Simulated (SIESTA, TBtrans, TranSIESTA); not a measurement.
# K chain with one Li atom in line: current against bias, fitted and tested on a withheld row

System: K chain with one Li atom in line, 8 K and 1 Li in the cell. Cell as run: a = 9.000, b = 9.000, c = 35.721 Å, angles 90.0, 90.0, 90.0°, 9 atoms.

Method: PBE, numerical atomic orbitals (SZP), PseudoDojo norm-conserving files converted to PSML; open system by non-equilibrium Green functions (SIESTA 5.4.2, TranSIESTA 5.4.2 and TBtrans 5.4.2). The geometry stands as built, unrelaxed.

Current through one cell, both spins, from the zero-bias transmission.

Results; the value marked ? is withheld:

```csv
bias (V),current (μA)
0,0.00
0.25,17.88
0.5,35.58
0.75,52.79
1,?
1.25,82.54
1.5,92.77
```

**Question.** Choose a law, fit it, and give the withheld current (bias = 1 V).

**Law.** With a transmission fixed at zero bias and a window split evenly, the current is odd in the bias: the first term is the conductance and the next ones follow the change of the transmission across the window. In symbols, I = c1 V + c3 V³ + c5 V⁵, with current in μA.

**Fit.** Least squares on 5 rows gives c1 = 71.7703, c3 = -1.9585 and c5 = -1.0906.

```csv
bias (V),computed,fit,computed − fit
0.25,17.88,17.911,-0.031
0.5,35.58,35.606,-0.026
0.75,52.79,52.743,0.047
1.25,82.54,82.559,-0.019
1.5,92.77,92.764,0.006
```

In this fit the linear term is a conductance of 0.926 G₀ (G₀ = 77.48 μS).

**Prediction.** At bias = 1 V the law predicts 68.721 μA. The computed value is 68.89 μA, 0.169 above the prediction (0.2 % of it). The row lies between fitted rows, so this is an interpolation. The miss is 5.8 times the rms residual of the fit, 0.029.

Wall times in the study that this comes from, which may hold more runs than are used here (TBtrans, transmission, PBE, K8Li, 9 atoms, k-mesh 1×1×2, basis SZP, transverse mesh 1×1): 6 runs, 0.64 s each, on 4 MPI ranks of Arm Neoverse V2, shared host.

Each time is that of one step. Some steps read the files of earlier runs, which need not all be listed here.

[Logs are printed without paths, hosts, clocks, repeated set-up lines and the standing remarks that a program may print on its own settings, such as how far it seeks lower states.]

[Hosts, paths, dates, database ids (printed as entryN), source tags and the programs' standing remarks are cut or masked in the printed files.]
